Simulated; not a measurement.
# Magnetic starts on LuPdO2 in the infinite layer structure

Aim: find out whether LuPdO2 in the infinite layer structure keeps magnetic moments.

Main program and level: unnamed code; PBE with U = 1.8 eV on Pd d, ortho-atomic projectors; plane waves, U on orthogonalised atomic orbitals unless named otherwise, collinear spin, no spin–orbit coupling.

### Step 1. The starting structure

Symmetry: P4/mmm, No. 123, tetragonal system. The conventional cell has a = 4.114 Å, b = 4.114 Å, c = 3.036 Å, α = 90.00°, β = 90.00°, γ = 90.00°. Nearest to Lu lie 8 O at 2.56 Å. Pd has 4 O at 2.06 Å nearest. Nearest to O lie 2 Pd at 2.06 Å and 4 Lu at 2.56 Å. infinite layer prototype, lattice guessed from radii. Farther neighbours and most contacts between anions are not listed.

As a file:

```cif
data_structure
_symmetry_space_group_name_H-M 'P 1'
_symmetry_Int_Tables_number 1
_cell_length_a 4.1145
_cell_length_b 4.1145
_cell_length_c 3.0359
_cell_angle_alpha 90.000
_cell_angle_beta 90.000
_cell_angle_gamma 90.000
_cell_volume 51.39
loop_
_atom_site_label
_atom_site_type_symbol
_atom_site_fract_x
_atom_site_fract_y
_atom_site_fract_z
_atom_site_occupancy
Lu1 Lu 0.50000 0.50000 0.50000 1
Pd2 Pd 0.00000 0.00000 0.00000 1
O3 O 0.50000 0.00000 0.00000 1
O4 O 0.00000 0.50000 0.00000 1
```

This cell was built for the study (infinite layer prototype, lattice guessed from radii), not taken from an experiment; the compound need not form in this structure.

The cell was relaxed beforehand under PBE with U = 2 eV on Pd d, ortho-atomic projectors, from parallel moments.

### Step 2. Which atoms carry moments

One run in the crystal's own cell, under PBE with U = 1.8 eV on Pd d, ortho-atomic projectors, shows which elements keep a moment. Transition or f elements with 0.3 μB or more enter the spin model; moments induced on other atoms do not.

The input, input.yaml:

```yaml
crystal:
  lattice:
    - [4.114471138, 0.0, 0.0]
    - [0.0, 4.114471138, 0.0]
    - [0.0, 0.0, 3.035923544]
  atoms:
    - { symbol: Lu, position: [0.5, 0.5, 0.5] }
    - { symbol: Pd, position: [0.0, 0.0, 0.0], spin: 1.0 }
    - { symbol: O, position: [0.5, 0.0, 0.0] }
    - { symbol: O, position: [0.0, 0.5, 0.0] }
magnetization:
  spin_polarized: true
kpoints:
  mp_grid: { grid: [6, 6, 8] }
hamiltonian:
  xc: pbe
  hubbard:
    sites: [{ species: Pd, l: d, u_eff: 1.8 }]
    projectors: ortho-atomic
scf:
  occupations: { method: fermi_dirac, width: 0.05 }
output:
  eigenvalues: true
```

Launch:

```console
$ dft run input.yaml --threads 4 --pin off --max-ram 8192MiB --backend cpu --events-out ev --progress --plain --runs-dir out
```

Numbers of over 12 decimals in the logs are rounded to 6 here.

The log of the run:

```text
Engine: dft, aarch64-unknown-linux-gnu
Pseudopotentials: kind: paw
Pseudopotential: Lu, paw, valence charge 25, recommended cutoff 420 eV (normal), Lu.paw
Pseudopotential: Pd, paw, valence charge 18, recommended cutoff 420 eV (normal), Pd.paw
Pseudopotential: O, paw, valence charge 6, recommended cutoff 420 eV (normal), O.paw
Functional definition: PBE
  parameter kappa = 0.804
  parameter beta = 0.066725
  exchange = pbe_x(kappa = kappa, mu = beta*pi^2/3)
  correlation = pbe_c(beta = beta)
Crystal: 4 atoms, lattice volume = 51.395 Å³
Basis set: ecut = 420 eV, 995 PW (Γ)
Bands: 34, of which v1, the nominal top of the filled ones, is band 28 counted from 1 (27 counted from 0)
Symmetry: 16 space group operations
Space group: P4/mmm (ITA 123), of the structure as read, at distance tolerance 3.7e-5 Å
Magnetic group: BNS 123.339 (UNI 999), of the structure as read, at distance tolerance 3.7e-5 Å
k-points: 50 of 288
Non-local potential: Lu, projectors of the file, l = 0: 3, l = 1: 2, l = 2: 2, l = 3: 3
Non-local potential: Pd, projectors of the file, l = 0: 2, l = 1: 2, l = 2: 2, l = 3: 1
Non-local potential: O, projectors of the file, l = 0: 2, l = 1: 2, l = 2: 1
PAW form: soft (Blöchl's): semilocal exchange-correlation on the pseudo side does not see the compensation charge
PAW one-centre angular grid: Lu, 590 points (default); XC on 64 Gauss nodes
PAW one-centre angular grid: Pd, 590 points (default); XC on 64 Gauss nodes
PAW one-centre angular grid: O, 110 points (default); XC on 64 Gauss nodes
Initial density: superposition of atomic densities (chi_scale 0.1, normalization cell, long waves kept (reshape's long-wave potential 0.01 eV rms))
Starting moments: Σ|m| = 1 μB on 1 of 4 sites
Initial wavefunctions: pseudopotential atomic-orbital guess
Functional: x = pbe(κ = 0.804, μ = 0.219515), c = pbe(β = 0.066725)
SCF iter   1: F=—  HF=-22849.881469 eV  |F-HF|=—  |Δ(HF+E_count)|=         —  Δρ=1.60e-1 (↑1.60e-1 ↓1.50e-1)  dr2=1.04e2  dr2_m=6.27e-2  M=0.810 μB ∫|m|=1.105 μB  β_m=0.30  ethr=3.10e-3  ⟨swp⟩=5.5  Hψ=15161  notcnv=0
preconditioner: auto → Kerker (q_TF=auto, 2.759 Å⁻¹)  [metal: Δε(μ)=0.014 eV  Ē_g=13.942 eV  σ=0.050 eV  W_gap=0.07  n_scr=18 (ndim 8)  ℏωp=34.7 eV  f_vac=0.000  D(μ)=3.75/eV (n_scr^D=38)]
spin=Collinear: Kerker preconditioning applied to the charge; magnetization (m = ρ↑ − ρ↓) channel mixes plain (no charge-response kernel on spin).
SCF iter   2: F=—  HF=-22841.748552 eV  |F-HF|=—  |Δ(HF+E_count)|=    8.13e0  Δρ=5.08e-2 (↑4.24e-2 ↓5.08e-2)  dr2=3.38e0  dr2_m=3.33e-1  M=0.243 μB ∫|m|=0.334 μB  β_m=0.30  ethr=3.10e-3  ⟨swp⟩=4.1  Hψ=9863  notcnv=0  defer=11
[...]
iter 19 did not close the SCF: its close was put off for a magnetic moment that had not settled (scf_convergence_deferred on its scf_iter line)
SCF iter  19: F=-22841.033248 eV  HF=-22841.033248 eV  |F-HF|=1.56e-9  |Δ(HF+E_count)|=   1.53e-8  Δρ=8.58e-7 (↑8.58e-7 ↓8.21e-7)  dr2=4.39e-10  dr2_m=1.66e-10  M=-0.000 μB ∫|m|=0.000 μB  β_m=0.80  ethr=1.00e-12  ⟨swp⟩=3.1  Hψ=15900  notcnv=0
SCF iter  20: F=-22841.033248 eV  HF=-22841.033248 eV  |F-HF|=2.55e-11  |Δ(HF+E_count)|=   1.33e-9  Δρ=3.58e-7 (↑3.58e-7 ↓3.51e-7)  dr2=5.90e-11  dr2_m=4.13e-11  M=-0.000 μB ∫|m|=0.000 μB  ethr=1.00e-12  ⟨swp⟩=2.2  Hψ=14046  notcnv=0
SCF 1 converged in 20 iterations: F = -22841.033248 eV  dr2 = 5.90e-11
[...]
WARN: the starting moments were not kept: the SCF closed with an absolute magnetisation of 4.6e-5 μB, where they sum to 1 μB in size (1 site). That is at most 0.1 of that sum. Measured as dr2_m measures the in/out step, that magnetisation stands 7.0e-10 eV from none, at or under the dr2_threshold of 1.0e-7 eV: it is no larger than a step whose dr2_m would equal this threshold. The system may hold no moment; this SCF  [...]
SCF converged after 20 iterations
Magnetization: -0.0000 μB (27.5000 up, 27.5000 down)
Absolute magnetization: 0.0000 μB (∫|ρ↑−ρ↓|, with the PAW one-centre terms)
Spin contamination: 0.0000 ħ² per cell (⟨S²⟩ above its minimum at these occupations)
Per-site moments (μB) at R_I (Å): [(-1.9165801753539678e-5, 1.054615), (1.434204624663354e-6, 0.848610), (-1.9287940436288583e-7, 0.848610), (-1.9287940434281004e-7, 0.848610)]
Free energy (F): -22841.033248 eV
Harris-Foulkes:  -22841.033248 eV  (|F-HF|=2.55e-11)
Internal energy: -22841.026936 eV  (E = F + TS)
E sigma→0 (E₀):  -22841.030092 eV
Entropy (-TS):   -0.006312 eV (-1.578 meV/atom)
Fermi energy:    17.013421 eV
--- Per-component energies (eV) ---
  E_band       = -82.002732
  E_kinetic    = 1280.599466
  E_local      = -8652.601049  (includes V_loc(G=0)·N_el)
  E_nonlocal   = 891.809028
  E_hartree    = 3554.469251
  E_xc         = -534.385137
  E_vxc        = -658.287825  (∫ρ·V_xc dr)
  E_hubbard    = 0.650766  (on-site DFT+U / exact-exchange correction)
  E_vhub       = -6.816071  (the Hubbard potential's part of the band-sum identity)
  E_paw        = -11439.786641  (= ΣΔE_a)
  E_vpaw       = -45.649798  (= ΣTr[D̂ρ^β])
  E_aug_tail   = 0.005012  (compensation charges beyond the density's cutoff)
  E_ewald      = -7941.787633
  E_smearing   = -0.006312  (= −TS)
  E_closure    = 0.000000  (closes the sum)
  Σ components = -22841.033248   (vs F -22841.033248, Δ=0.00e0)
--- Band table (eV; the first three rows and the last of 100) ---
  k-point 0 ↑: bands = [... 24 lower, 13.6446, 13.7721, 13.7721, 15.0962, 15.6719, 17.4310, 19.8710, 20.2624, ... 2 higher]
  k-point 1 ↑: bands = [... 24 lower, 13.2771, 13.6257, 13.6257, 15.1107, 16.3689, 17.8398, 20.2477, 20.3802, ... 2 higher]
  k-point 2 ↑: bands = [... 24 lower, 13.2909, 13.2909, 13.9291, 15.1386, 18.3032, 18.7033, 20.2058, 21.4116, ... 2 higher]
  k-point 49 ↓: bands = [... 24 lower, 15.0139, 15.4258, 16.3476, 16.5029, 18.9016, 18.9016, 19.7150, 20.2527, ... 2 higher]
Occupation matrices written to <dir>
```

Elapsed: 8.3 s, on 4 threads of Arm Neoverse V1, shared host; peak memory 0.47 GiB; 30 s of CPU time.

Reading the cycles: dr2 is the Hartree energy of the density residual (eV), the measure of convergence; HF is the Harris–Foulkes estimate of the energy, which meets the free energy F at convergence.

No atom keeps a moment above 0.05 μB.

The run ends non-magnetic; no element reaches 0.3 μB.

### Step 3. Parallel start

The parallel start is run again with a narrower occupation width, which is kinder to small moments.

input.yaml, as its differences from that of step 2:

```diff
@@ -20,3 +20,3 @@
 scf:
-  occupations: { method: fermi_dirac, width: 0.05 }
+  occupations: { method: fermi_dirac, width: 0.04 }
 output:
```

The log of the run:

```text
[...]
Crystal: 4 atoms, lattice volume = 51.395 Å³
Basis set: ecut = 420 eV, 995 PW (Γ)
Bands: 34, of which v1, the nominal top of the filled ones, is band 28 counted from 1 (27 counted from 0)
[... 1 set-up line left out ...]
[...]
k-points: 50 of 288
[...]
Starting moments: Σ|m| = 1 μB on 1 of 4 sites
[...]
SCF iter   1: F=—  HF=-22849.875957 eV  |F-HF|=—  |Δ(HF+E_count)|=         —  Δρ=1.60e-1 (↑1.60e-1 ↓1.50e-1)  dr2=1.04e2  dr2_m=6.27e-2  M=0.812 μB ∫|m|=1.107 μB  β_m=0.30  ethr=3.10e-3  ⟨swp⟩=5.6  Hψ=15232  notcnv=0
[...]
SCF iter  20: F=-22841.032085 eV  HF=-22841.032085 eV  |F-HF|=1.54e-9  |Δ(HF+E_count)|=   8.37e-9  Δρ=3.54e-7 (↑3.54e-7 ↓3.16e-7)  dr2=1.15e-10  dr2_m=1.52e-11  M=-0.000 μB ∫|m|=0.000 μB  ethr=1.00e-12  ⟨swp⟩=2.9  Hψ=16007  notcnv=0
SCF 1 converged in 20 iterations: F = -22841.032085 eV  dr2 = 1.15e-10
[...]
SCF converged after 20 iterations
Magnetization: -0.0001 μB (27.5000 up, 27.5000 down)
Absolute magnetization: 0.0001 μB (∫|ρ↑−ρ↓|, with the PAW one-centre terms)
[...]
Per-site moments (μB) at R_I (Å): [(-3.103192597500118e-5, 1.054615), (3.375561251976967e-7, 0.848610), (-9.059749620779102e-7, 0.848610), (-9.05974962557721e-7, 0.848610)]
Free energy (F): -22841.032085 eV
[...]
Internal energy: -22841.027790 eV  (E = F + TS)
E sigma→0 (E₀):  -22841.029938 eV
Entropy (-TS):   -0.004294 eV (-1.074 meV/atom)
Fermi energy:    17.016851 eV
[...]
--- Band table (eV; the first three rows and the last of 100) ---
  k-point 0 ↑: bands = [... 24 lower, 13.6444, 13.7717, 13.7717, 15.0957, 15.6723, 17.4308, 19.8712, 20.2626, ... 2 higher]
  k-point 1 ↑: bands = [... 24 lower, 13.2768, 13.6252, 13.6252, 15.1102, 16.3692, 17.8397, 20.2479, 20.3804, ... 2 higher]
  k-point 2 ↑: bands = [... 24 lower, 13.2905, 13.2905, 13.9288, 15.1380, 18.3036, 18.7032, 20.2060, 21.4118, ... 2 higher]
  k-point 49 ↓: bands = [... 24 lower, 15.0136, 15.4253, 16.3472, 16.5030, 18.9019, 18.9019, 19.7146, 20.2529, ... 2 higher]
Occupation matrices written to <dir>
```

Wall time 9.1 s (4 threads); peak memory 0.47 GiB.

No atom keeps a moment above 0.05 μB.

The run ends non-magnetic.

### Step 4. Compensated q=(1/2,1/2,0) +− start

Some crystals lose a parallel moment but keep an opposed one, so this pattern is tried.

input.yaml, the sections that differ from step 3:

```yaml
crystal:
  lattice:
    - [8.228942276, 0.0, 0.0]
    - [4.114471138, 4.114471138, 0.0]
    - [0.0, 0.0, 3.035923544]
  atoms:
    - { symbol: Lu, position: [0.0, 0.5, 0.5] }
    - { symbol: Lu, position: [0.5, 0.5, 0.5] }
    - { symbol: Pd, position: [0.0, 0.0, 0.0], spin: 1.0 }
    - { symbol: Pd, position: [0.5, 0.0, 0.0], spin: -1.0 }
    - { symbol: O, position: [0.25, 0.0, 0.0] }
    - { symbol: O, position: [0.75, 0.0, 0.0] }
    - { symbol: O, position: [0.75, 0.5, 0.0] }
    - { symbol: O, position: [0.25, 0.5, 0.0] }
output:
  eigenvalues: true
  write_density: true
  write_potential: true
  elf: true
  volumetric_format: npy
# magnetization, kpoints, hamiltonian, scf: as in step 3
```

The log of the run:

```text
[...]
Crystal: 8 atoms, lattice volume = 102.790 Å³
Basis set: ecut = 420 eV, 1983 PW (Γ)
Bands: 68, of which v1, the nominal top of the filled ones, is band 55 counted from 1 (54 counted from 0)
[... 1 set-up line left out ...]
[...]
k-points: 50 of 288
[...]
Starting moments: Σ|m| = 2 μB on 2 of 8 sites
[...]
k-point 1 ↑: bands = [... 51 lower, 14.8787, 15.1771, 15.4275, 15.4275, 16.2970, 17.8589, 18.4934, 19.7486, ... 9 higher]
  k-point 2 ↑: bands = [... 51 lower, 15.1701, 15.2052, 15.2646, 15.2646, 18.2319, 18.7212, 19.3553, 19.6851, ... 9 higher]
  k-point 49 ↓: bands = [... 51 lower, 14.5707, 16.0230, 16.0230, 17.7584, 17.7584, 18.7736, 18.7736, 20.1139, ... 9 higher]
Occupation matrices written to <dir>
[key lines of the parts left out:]
SCF converged after 18 iterations
Magnetization: 0.0000 μB (55.0000 up, 55.0000 down)
Free energy (F): -45682.062226 eV
Fermi energy:    16.915435 eV
```

It took 16 s on 4 threads; peak memory 0.89 GiB.

No atom keeps a moment above 0.05 μB.

The run ends non-magnetic.

### Step 5. Compensated q=(0,1/2,0) +− start

Some crystals lose a parallel moment but keep an opposed one, so this pattern is tried.

This run holds the same structure in another cell (a 8.229 → 4.114 Å, b 5.819 → 8.229 Å, γ 45.0 → 90.0°).

input.yaml, the sections that differ from step 4:

```yaml
crystal:
  lattice:
    - [4.114471138, 0.0, 0.0]
    - [0.0, 8.228942276, 0.0]
    - [0.0, 0.0, 3.035923544]
  atoms:
    - { symbol: Lu, position: [0.5, 0.25, 0.5] }
    - { symbol: Lu, position: [0.5, 0.75, 0.5] }
    - { symbol: Pd, position: [0.0, 0.0, 0.0], spin: 1.0 }
    - { symbol: Pd, position: [0.0, 0.5, 0.0], spin: -1.0 }
    - { symbol: O, position: [0.5, 0.0, 0.0] }
    - { symbol: O, position: [0.5, 0.5, 0.0] }
    - { symbol: O, position: [0.0, 0.25, 0.0] }
    - { symbol: O, position: [0.0, 0.75, 0.0] }
kpoints:
  mp_grid: { grid: [6, 3, 8] }
output:
  eigenvalues: true
# magnetization, hamiltonian, scf: as in step 4
```

The log of the run:

```text
[...]
Crystal: 8 atoms, lattice volume = 102.790 Å³
Basis set: ecut = 420 eV, 2001 PW (Γ)
Bands: 68, of which v1, the nominal top of the filled ones, is band 55 counted from 1 (54 counted from 0)
Symmetry: 8 space group operations
[...]
k-points: 40 of 144
[...]
Starting moments: Σ|m| = 2 μB on 2 of 8 sites
[...]
k-point 1 ↑: bands = [... 51 lower, 13.6503, 14.8558, 15.1102, 15.4267, 16.3691, 16.4092, 17.5479, 17.8397, ... 9 higher]
  k-point 2 ↑: bands = [... 51 lower, 13.9288, 14.7497, 15.1059, 15.1380, 16.5807, 18.3035, 18.7031, 19.1740, ... 9 higher]
  k-point 39 ↓: bands = [... 51 lower, 15.2370, 15.7676, 16.2394, 17.2617, 17.9608, 18.5982, 18.8251, 19.4130, ... 9 higher]
Occupation matrices written to <dir>
[key lines of the parts left out:]
SCF converged after 19 iterations
Magnetization: 0.0000 μB (55.0000 up, 55.0000 down)
Free energy (F): -45682.064170 eV
Fermi energy:    17.016851 eV
```

It took 14 s on 4 threads; peak memory 0.78 GiB; 51 s of CPU time.

No atom keeps a moment above 0.05 μB.

The run ends non-magnetic.

### Step 6. Summary of results

- start “parallel +”: non-magnetic
- start “compensated q=(1/2,1/2,0) +−”: non-magnetic
- start “compensated q=(0,1/2,0) +−”: non-magnetic

**Reading.** LuPdO2 in the infinite layer structure keeps no moment at this level from any start that finished. The cell was built from a prototype and relaxed; a distortion that needs a larger cell, or another structure that the compound may prefer, is not captured.

[Logs and program files are shortened in this print: banners, set-up blocks, solver, clock and traceback lines can be left out without a mark of their own.]

[Logs are printed without paths, hosts, clocks, repeated set-up lines and the standing remarks that a program may print on its own settings, such as how far it seeks lower states.]

[Hosts, paths, dates, database ids (printed as entryN), source tags and the programs' standing remarks are cut or masked in the printed files.]

[Where a cell is said to come from a database of computed structures, the database is the Materials Project.]
